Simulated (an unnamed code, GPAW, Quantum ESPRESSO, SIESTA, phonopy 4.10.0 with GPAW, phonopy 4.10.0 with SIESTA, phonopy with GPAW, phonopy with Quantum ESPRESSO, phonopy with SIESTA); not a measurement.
# K3SCl (Pm-3m): zone-centre modes from displaced atoms, part 2 of 2

Is this structure of K3SCl (Pm-3m) stable at the zone centre, and do the programs agree?

Quantum ESPRESSO 7.5; DFT PBE, scalar-relativistic, plane waves, PseudoDojo norm-conserving pseudopotentials (first level; the others are named where they enter).

So far, highest optical zone-centre mode (no LO-TO term) (cm⁻¹): step 5 (from forces to phonons, Quantum ESPRESSO PBE (own cell)) 234.

The structure was built from a prototype and need not be the compound's stable phase.

## (7) From forces to phonons, GPAW PBE dzp

Level of this step: DFT PBE, scalar-relativistic, numerical atomic orbitals (dzp), GPAW PAW setups (phonopy 4.10.0 with GPAW).

Input file phonons.py:

```python
import numpy as np
import phonopy

ph = phonopy.load('phonopy_disp.yaml', produce_fc=False, is_nac=False)
f = np.load('forces.npy')
ph.forces = f - f.mean(axis=1, keepdims=True)
ph.produce_force_constants()
ph.symmetrize_force_constants()
ph.run_qpoints([[0, 0, 0]])
print('THz', np.round(ph.qpoints.frequencies[0], 3))
ph.set_irreps([0, 0, 0], degeneracy_tolerance=0.05)
ph.show_irreps()
```

Launch:

```sh
$ python phonons.py
```

The program printed:

```text
THz [-3.413 -3.413 -3.413 -1.708 -1.708 -1.708 -0.    -0.     0.     3.022
  3.022  3.022  8.287  8.287  8.287]

-------------------------------
  Irreducible representations
-------------------------------
q-point: [0. 0. 0.]
Point group: m-3m
Point group at q-point: m-3m

Original rotation matrices:

     1         2         3         4         5         6
 --------  --------  --------  --------  --------  --------
  1  0  0  -1  0  0   0 -1  0   0  1  0  -1  0  0   1  0  0
  0  1  0   0 -1  0   1  0  0  -1  0  0   0 -1  0   0  1  0
  0  0  1   0  0 -1   0  0  1   0  0 -1   0  0  1   0  0 -1

     7         8         9        10        11        12
 --------  --------  --------  --------  --------  --------
  0  1  0   0 -1  0   1  0  0  -1  0  0   0 -1  0   0  1  0
 -1  0  0   1  0  0   0 -1  0   0  1  0  -1  0  0   1  0  0
  0  0  1   0  0 -1   0  0 -1   0  0  1   0  0 -1   0  0  1

    13        14        15        16        17        18
 --------  --------  --------  --------  --------  --------
 -1  0  0   1  0  0   0  1  0   0 -1  0   0  0  1   0  0 -1
  0  1  0   0 -1  0   1  0  0  -1  0  0   1  0  0  -1  0  0
  0  0 -1   0  0  1   0  0 -1   0  0  1   0  1  0   0 -1  0

    19        20        21        22        23        24
 --------  --------  --------  --------  --------  --------
  0  0  1   0  0 -1   0  0  1   0  0 -1   0  0  1   0  0 -1
  0 -1  0   0  1  0  -1  0  0   1  0  0   0  1  0   0 -1  0
  1  0  0  -1  0  0   0 -1  0   0  1  0  -1  0  0   1  0  0

    25        26        27        28        29        30
 --------  --------  --------  --------  --------  --------
  0  0 -1   0  0  1   0  0 -1   0  0  1   0  0 -1   0  0  1
  1  0  0  -1  0  0   0 -1  0   0  1  0  -1  0  0   1  0  0
  0 -1  0   0  1  0  -1  0  0   1  0  0   0  1  0   0 -1  0

    31        32        33        34        35        36
 --------  --------  --------  --------  --------  --------
  0  0 -1   0  0  1   0  1  0   0 -1  0   1  0  0  -1  0  0
[...]
37        38        39        40        41        42
 --------  --------  --------  --------  --------  --------
[...]
43        44        45        46        47        48
 --------  --------  --------  --------  --------  --------
[...]
Transformation matrix:

 1.000  0.000  0.000
 0.000  1.000  0.000
 0.000  0.000  1.000

Rotation matrices after transformation matrix:

     E         i        C4        S4       C4^2       sgh
 --------  --------  --------  --------  --------  --------
[...]
C4        S4       C4^2       sgh       C2        sgd
 --------  --------  --------  --------  --------  --------
[...]
C4^2       sgh       C2        sgd       C3        S6
 --------  --------  --------  --------  --------  --------
[...]
C2        sgd       C3        S6        C4        S4
 --------  --------  --------  --------  --------  --------
[...]
C3        S6        C2        sgd       C3        S6
 --------  --------  --------  --------  --------  --------
[...]
C4        S4        C3        S6        C4        S4
 --------  --------  --------  --------  --------  --------
[...]
0  1  0   0 -1  0   0  0  1   0  0 -1   0  0  1   0  0 -1
  1  0  0  -1  0  0   1  0  0  -1  0  0   0 -1  0   0  1  0

    C3        S6        C2        sgd       C3        S6
 --------  --------  --------  --------  --------  --------
  0 -1  0   0  1  0  -1  0  0   1  0  0   0 -1  0   0  1  0
  0  0  1   0  0 -1   0  0  1   0  0 -1   0  0 -1   0  0  1
 -1  0  0   1  0  0   0  1  0   0 -1  0   1  0  0  -1  0  0

    C2        sgd       C3        S6        C4        S4
 --------  --------  --------  --------  --------  --------
 -1  0  0   1  0  0   0  1  0   0 -1  0   1  0  0  -1  0  0
  0  0 -1   0  0  1   0  0 -1   0  0  1   0  0 -1   0  0  1
  0 -1  0   0  1  0  -1  0  0   1  0  0   0  1  0   0 -1  0

Character table:

  1 (  -3.413): T2u
    ( 3,   0.0) ( 3, 180.0) ( 1, 180.0) ( 1,   0.0) ( 1, 180.0) ( 1,   0.0)
    ( 1, 180.0) ( 1,   0.0) ( 1, 180.0) ( 1,   0.0) ( 1,   0.0) ( 1, 180.0)
    ( 1, 180.0) ( 1,   0.0) ( 1,   0.0) ( 1, 180.0) ( 0,   0.0) ( 0,   0.0)
    ( 1,   0.0) ( 1, 180.0) ( 0,   0.0) ( 0,   0.0) ( 1, 180.0) ( 1,   0.0)
    ( 0,   0.0) ( 0,   0.0) ( 1,   0.0) ( 1, 180.0) ( 0,   0.0) ( 0,   0.0)
    ( 1, 180.0) ( 1,   0.0) ( 0,   0.0) ( 0,   0.0) ( 1, 180.0) ( 1,   0.0)
    ( 0,   0.0) ( 0,   0.0) ( 1,   0.0) ( 1, 180.0) ( 0,   0.0) ( 0,   0.0)
    ( 1,   0.0) ( 1, 180.0) ( 0,   0.0) ( 0,   0.0) ( 1, 180.0) ( 1,   0.0)

  4 (  -1.708): T1u
    ( 3,   0.0) ( 3, 180.0) ( 1,   0.0) ( 1, 180.0) ( 1, 180.0) ( 1,   0.0)
    ( 1,   0.0) ( 1, 180.0) ( 1, 180.0) ( 1,   0.0) ( 1, 180.0) ( 1,   0.0)
    ( 1, 180.0) ( 1,   0.0) ( 1, 180.0) ( 1,   0.0) ( 0,   0.0) ( 0,   0.0)
    ( 1, 180.0) ( 1,   0.0) ( 0,   0.0) ( 0,   0.0) ( 1,   0.0) ( 1, 180.0)
    ( 0,   0.0) ( 0,   0.0) ( 1, 180.0) ( 1,   0.0) ( 0,   0.0) ( 0,   0.0)
    ( 1,   0.0) ( 1, 180.0) ( 0,   0.0) ( 0,   0.0) ( 1,   0.0) ( 1, 180.0)
    ( 0,   0.0) ( 0,   0.0) ( 1, 180.0) ( 1,   0.0) ( 0,   0.0) ( 0,   0.0)
    ( 1, 180.0) ( 1,   0.0) ( 0,   0.0) ( 0,   0.0) ( 1,   0.0) ( 1, 180.0)

  7 (  -0.000): T1u
[...]
10 (   3.022): T1u
[...]
13 (   8.287): T1u
    ( 3,   0.0) ( 3, 180.0) ( 1,   0.0) ( 1, 180.0) ( 1, 180.0) ( 1,   0.0)
    ( 1,   0.0) ( 1, 180.0) ( 1, 180.0) ( 1,   0.0) ( 1, 180.0) ( 1,   0.0)
    ( 1, 180.0) ( 1,   0.0) ( 1, 180.0) ( 1,   0.0) ( 0,   0.0) ( 0,   0.0)
    ( 1, 180.0) ( 1,   0.0) ( 0,   0.0) ( 0,   0.0) ( 1,   0.0) ( 1, 180.0)
    ( 0,   0.0) ( 0,   0.0) ( 1, 180.0) ( 1,   0.0) ( 0,   0.0) ( 0,   0.0)
    ( 1,   0.0) ( 1, 180.0) ( 0,   0.0) ( 0,   0.0) ( 1,   0.0) ( 1, 180.0)
    ( 0,   0.0) ( 0,   0.0) ( 1, 180.0) ( 1,   0.0) ( 0,   0.0) ( 0,   0.0)
    ( 1, 180.0) ( 1,   0.0) ( 0,   0.0) ( 0,   0.0) ( 1,   0.0) ( 1, 180.0)
```

Worked out from the results:

```yaml
highest_optical_zone_centre_mode_no_lo_to_term: 276.4 cm⁻¹
lowest_optical_zone_centre_mode: -113.8 cm⁻¹
```

No LO-TO term; unit eigenvectors of the mass-weighted matrix. The modes at Γ (shares of kinetic energy by element, %) (negative means imaginary):

```
mode  frequency (cm⁻¹)  symmetry  Cl %  S %  K %
   1            -113.8       T2u     0    0  100
   2            -113.8       T2u     0    0  100
   3            -113.8       T2u     0    0  100
   4             -57.0       T1u    58    1   41
   5             -57.0       T1u    58    1   41
   6             -57.0       T1u    58    1   41
   7               0.0       T1u    19   17   63
   8               0.0       T1u    19   17   63
   9               0.0       T1u    19   17   63
  10             100.8       T1u    23   29   48
  11             100.8       T1u    23   29   48
  12             100.8       T1u    23   29   48
  13             276.4       T1u     0   53   47
  14             276.4       T1u     0   53   47
  15             276.4       T1u     0   53   47
```

Displacements in mode 2 (-113.8 cm⁻¹), the largest set to 1:
```
Cl1  0.00  0.00  0.00
S2   0.00  0.00  0.00
K3   0.10  0.47  0.00
K4  -0.10  0.00  1.00
K5   0.00 -0.47 -1.00
```

Displacements in mode 4 (-57.0 cm⁻¹), the largest set to 1:
```
Cl1 -0.65  1.00  0.74
S2  -0.10  0.15  0.11
K3   0.36 -0.56  0.06
K4   0.36  0.09 -0.42
K5  -0.06 -0.56 -0.42
```

The highest optical mode goes from 234 cm⁻¹ in the first level to 276 cm⁻¹ in the same cell.

## (8) Side by side: Quantum ESPRESSO PBE PseudoDojo 66 (own cell) and GPAW PBE dzp

Both runs label their modes, so like is set beside like.

Worked out from the results:

```yaml
root_mean_square_difference: 44.87 cm⁻¹
largest_difference: 77.82 cm⁻¹
```

Optical modes, paired by symmetry label. Frequencies side by side, by row:

```
q (reciprocal lattice)  mode  Quantum ESPRESSO PBE PseudoDojo 66 (own cell) (cm⁻¹)  GPAW PBE dzp (cm⁻¹)
                 0 0 0     1                                                -69.38               -56.99
                 0 0 0     2                                                -69.38               -56.99
                 0 0 0     3                                                -69.38               -56.99
                 0 0 0     4                                                -36.02               -113.8
                 0 0 0     5                                                -36.02               -113.8
                 0 0 0     6                                                -36.02               -113.8
                 0 0 0    10                                                 95.63                100.8
                 0 0 0    11                                                 95.63                100.8
                 0 0 0    12                                                 95.63                100.8
                 0 0 0    13                                                 233.8                276.4
                 0 0 0    14                                                 233.8                276.4
                 0 0 0    15                                                 233.8                276.4
```

The largest difference on the solved modes is 77.8 cm⁻¹, 33 % of the first level's highest frequency, on a mode that goes from 36i to 114i cm⁻¹.

## (9) Displaced cells, SIESTA PBE TZP

Strictly confined atomic orbitals (TZP) keep the basis small; forces then carry an error of the basis and a ripple from the real-space grid.

This step: DFT PBE, numerical atomic orbitals (TZP), PseudoDojo norm-conserving pseudopotentials converted to PSML (SIESTA 5.4.2).

Input file forces.py:

```python
import os
import numpy as np
from ase.io import read, write
from ase.units import Rydberg
from ase.calculators.siesta import Siesta
from ase.calculators.siesta.parameters import Species
from glob import glob

def calculator(label):
    return Siesta(label='siesta', directory=label, command='mpirun -n 4 siesta < PREFIX.fdf > PREFIX.out', xc='PBE', basis_set='TZP',
                  energy_shift=0.01 * Rydberg, mesh_cutoff=800 * Rydberg, spin='non-polarized', pseudo_path=os.path.abspath('pseudo'), symlink_pseudos=True,
                  species=[Species(symbol=e, basis_set='TZP', pseudopotential=e + '.psml') for e in ['Cl', 'S', 'K']],
                  fdf_arguments={'kgrid.MonkhorstPack': ['4 0 0 0.0', '0 4 0 0.0', '0 0 4 0.0'], 'SCF.DM.Tolerance': 1e-6, 'MaxSCFIterations': 200, 'SCF.MustConverge': True,
                                 'ElectronicTemperature': '0.01 eV', 'SCF.Mixer.Weight': 0.2, 'SCF.Mixer.History': 8, 'Diag.ParallelOverK': True,
                                 'Grid.CellSampling': ['0.5 0.5 0.0', '0.5 0.0 0.5', '0.0 0.5 0.5']})

forces = []
for name in sorted(glob('POSCAR-*')):
    atoms = read(name, format='vasp')
    atoms.calc = calculator(name.replace('POSCAR', 'disp'))
    forces.append(atoms.get_forces())
    print(name, 'energy', round(atoms.get_potential_energy(), 6), 'eV  largest force', round(float(abs(forces[-1]).max()), 5), 'eV/A', flush=True)
np.save('forces.npy', np.array(forces))
```

Input file POSCAR:

```
Cl S  K 
 1.0000000000000000
     5.9741546999999979    0.0000000000000000    0.0000000000000000
     0.0000000000000000    5.9741546999999979    0.0000000000000000
     0.0000000000000000    0.0000000000000000    5.9741546999999979
 Cl  S   K  
   1   1   3
Direct
  0.0000000000000000  0.0000000000000000  0.0000000000000000
  0.5000000000000000  0.5000000000000000  0.5000000000000000
  0.5000000000000000  0.5000000000000000  0.0000000000000000
  0.5000000000000000  0.0000000000000000  0.5000000000000000
  0.0000000000000000  0.5000000000000000  0.5000000000000000
```

Input file displace.py:

```python
import phonopy
from phonopy.interface.calculator import read_crystal_structure, write_supercells_with_displacements

cell, info = read_crystal_structure('POSCAR', interface_mode='vasp')
ph = phonopy.Phonopy(cell, supercell_matrix=[1, 1, 1], primitive_matrix='P')
ph.generate_displacements(distance=0.03)
write_supercells_with_displacements('vasp', ph.supercell, ph.supercells_with_displacements)
ph.save('phonopy_disp.yaml')
print(len(ph.supercells_with_displacements), 'displaced supercells of', len(ph.supercell), 'atoms')
```

Launch:

```sh
$ python displace.py
$ python forces.py
```

The program printed:

```text
POSCAR-001 energy -3202.738201 eV  largest force 0.01404 eV/A
POSCAR-002 energy -3202.735875 eV  largest force 0.15415 eV/A
POSCAR-003 energy -3202.737164 eV  largest force 0.12203 eV/A
```

Worked out from the results:

```
net force left over, by displaced cell : 1.00e-5, 0, 7.00e-5 eV/Å
```

The largest force components lie between 0.014 and 0.15 eV/Å.

## (10) Force constants by phonopy, SIESTA PBE TZP

phonons.py is that of step 7.

Launch:

```sh
$ python phonons.py
```

The program printed:

```text
THz [-4.053 -4.053 -4.053 -1.761 -1.761 -1.761 -0.     0.     0.     3.251
  3.251  3.251  8.292  8.292  8.292]

-------------------------------
  Irreducible representations
-------------------------------
q-point: [0. 0. 0.]
Point group: m-3m
Point group at q-point: m-3m

Original rotation matrices:

     1         2         3         4         5         6
 --------  --------  --------  --------  --------  --------
  1  0  0  -1  0  0   0 -1  0   0  1  0  -1  0  0   1  0  0
  0  1  0   0 -1  0   1  0  0  -1  0  0   0 -1  0   0  1  0
  0  0  1   0  0 -1   0  0  1   0  0 -1   0  0  1   0  0 -1

     7         8         9        10        11        12
 --------  --------  --------  --------  --------  --------
[...]
13        14        15        16        17        18
 --------  --------  --------  --------  --------  --------
[...]
37        38        39        40        41        42
[...]
43        44        45        46        47        48
[...]
Transformation matrix:

 1.000  0.000  0.000
 0.000  1.000  0.000
[...]
C2        sgd       C3        S6        C4        S4
[...]
C3        S6        C2        sgd       C3        S6
[...]
C4        S4        C3        S6        C4        S4
[...]
C3        S6        C2        sgd       C3        S6
 --------  --------  --------  --------  --------  --------
[...]
C2        sgd       C3        S6        C4        S4
 --------  --------  --------  --------  --------  --------
[...]
0  0 -1   0  0  1   0  0 -1   0  0  1   0  0 -1   0  0  1
  0 -1  0   0  1  0  -1  0  0   1  0  0   0  1  0   0 -1  0

Character table:

  1 (  -4.053): T2u
    ( 3,   0.0) ( 3, 180.0) ( 1, 180.0) ( 1,   0.0) ( 1, 180.0) ( 1,   0.0)
    ( 1, 180.0) ( 1,   0.0) ( 1, 180.0) ( 1,   0.0) ( 1,   0.0) ( 1, 180.0)
    ( 1, 180.0) ( 1,   0.0) ( 1,   0.0) ( 1, 180.0) ( 0,   0.0) ( 0,   0.0)
[...]
4 (  -1.761): T1u
[...]
7 (  -0.000): T1u
[...]
10 (   3.251): T1u
[...]
13 (   8.292): T1u
[...]
( 0,   0.0) ( 0,   0.0) ( 1, 180.0) ( 1,   0.0) ( 0,   0.0) ( 0,   0.0)
    ( 1, 180.0) ( 1,   0.0) ( 0,   0.0) ( 0,   0.0) ( 1,   0.0) ( 1, 180.0)
```

Worked out from the results:

| Quantity | Value |
| --- | --- |
| highest optical zone-centre mode (no LO-TO term) | 276.6 cm⁻¹ |
| lowest optical zone-centre mode | -135.2 cm⁻¹ |

No LO-TO term; unit eigenvectors of the mass-weighted matrix. Modes at Γ, with each element's share of the kinetic energy (negative means imaginary):

```
mode  frequency (cm⁻¹)  symmetry  Cl %  S %  K %
   1            -135.2       T2u     0    0  100
   2            -135.2       T2u     0    0  100
   3            -135.2       T2u     0    0  100
   4             -58.7       T1u    64    0   35
   5             -58.7       T1u    64    0   35
   6             -58.7       T1u    64    0   35
   7               0.0       T1u    19   17   63
   8               0.0       T1u    19   17   63
   9               0.0       T1u    19   17   63
  10             108.4       T1u    16   30   54
  11             108.4       T1u    16   30   54
  12             108.4       T1u    16   30   54
  13             276.6       T1u     0   52   48
  14             276.6       T1u     0   52   48
  15             276.6       T1u     0   52   48
```

Displacements in mode 3 (-135.2 cm⁻¹), the largest set to 1:
```
Cl1  0.00  0.00  0.00
S2   0.00  0.00  0.00
K3  -0.02 -0.29  0.00
K4   0.02  0.00  1.00
K5   0.00  0.29 -1.00
```

Displacements in mode 4 (-58.7 cm⁻¹), the largest set to 1:
```
Cl1 -0.13 -0.58  1.00
S2  -0.01 -0.05  0.08
K3   0.06  0.29  0.02
K4   0.06 -0.01 -0.50
K5   0.00  0.29 -0.50
```

The highest optical mode goes from 234 cm⁻¹ in the first level to 277 cm⁻¹ in the same cell.

## (11) Side by side: Quantum ESPRESSO PBE PseudoDojo 66 (own cell) and SIESTA PBE TZP

Worked out from the results:

```yaml
root_mean_square_difference: 54.64 cm⁻¹
largest_difference: 99.17 cm⁻¹
```

Optical modes, paired by symmetry label. Frequencies side by side, by row:

```csv
q (reciprocal lattice),mode,Quantum ESPRESSO PBE PseudoDojo 66 (own cell) (cm⁻¹),SIESTA PBE TZP (cm⁻¹)
0 0 0,1,-69.38,-58.74
0 0 0,2,-69.38,-58.74
0 0 0,3,-69.38,-58.74
0 0 0,4,-36.02,-135.2
0 0 0,5,-36.02,-135.2
0 0 0,6,-36.02,-135.2
0 0 0,10,95.63,108.4
0 0 0,11,95.63,108.4
0 0 0,12,95.63,108.4
0 0 0,13,233.8,276.6
0 0 0,14,233.8,276.6
0 0 0,15,233.8,276.6
```

The largest difference on the solved modes is 99.2 cm⁻¹, 42 % of the first level's highest frequency, on a mode that goes from 36i to 135i cm⁻¹.

## (12) All levels side by side

Results are set side by side.

Optical modes at the zone centre, no LO-TO term. Levels:

```csv
level,volume (Å³/atom),highest (cm⁻¹),median (cm⁻¹),lowest optical (cm⁻¹),imaginary modes
Quantum ESPRESSO PBE PseudoDojo 66 (own cell),42.64,233.8,29.8,-69.4,6
GPAW PBE dzp,42.64,276.4,21.9,-113.8,6
SIESTA PBE TZP,42.64,276.6,24.8,-135.2,6
```

The highest mode spans 233.8 to 276.6 cm⁻¹ over the rows.

## (13) Results

* space group after relaxation: Pm-3m
* highest and lowest optical mode, Quantum ESPRESSO PBE PseudoDojo 66 (own cell): 234 and -69 cm⁻¹
* highest and lowest optical mode, GPAW PBE dzp: 276 and -114 cm⁻¹
* highest and lowest optical mode, SIESTA PBE TZP: 277 and -135 cm⁻¹
* highest optical zone-centre mode (no LO-TO term) (first level): 233.8 cm⁻¹

In words: With Quantum ESPRESSO PBE the optical modes of K3SCl at the zone centre run from 69i to 234 cm⁻¹, so the structure is a saddle point at this level. Without the LO-TO term the highest polar mode is the transverse one. In the first level's cell, GPAW PBE dzp misses Quantum ESPRESSO PBE PseudoDojo 66 by 19 %, and SIESTA PBE TZP, the farthest, misses it by 23 % of its highest frequency (root mean square). GPAW PBE dzp and SIESTA PBE TZP stand 4.9 % apart by the same measure, nearer to each other than either is to the first. Imaginary modes count as negative numbers here; near zero a small change of the force constants moves a frequency far, so these shares overstate differences in soft modes and another measure could rank the levels otherwise. The forces of GPAW PBE dzp don't sum to zero, a ripple of the grid, which takes part in the differences above. Every level has imaginary modes at the zone centre, so this structure is a saddle point. No LO-TO term was added to the displaced-cell results, so polar modes near Γ lack their splitting. These are harmonic frequencies at zero temperature: anharmonic shifts and linewidths and thermal expansion are left out. The structure is a hypothetical one, built on a prototype.

[Host names and launcher messages were left out of these logs when they were recorded.]

[Logs are printed without paths, hosts, clocks, repeated set-up lines and the standing remarks that a program may print on its own settings, such as how far it seeks lower states.]

[Hosts, paths, dates, database ids (printed as entryN), source tags and the programs' standing remarks are cut or masked in the printed files.]
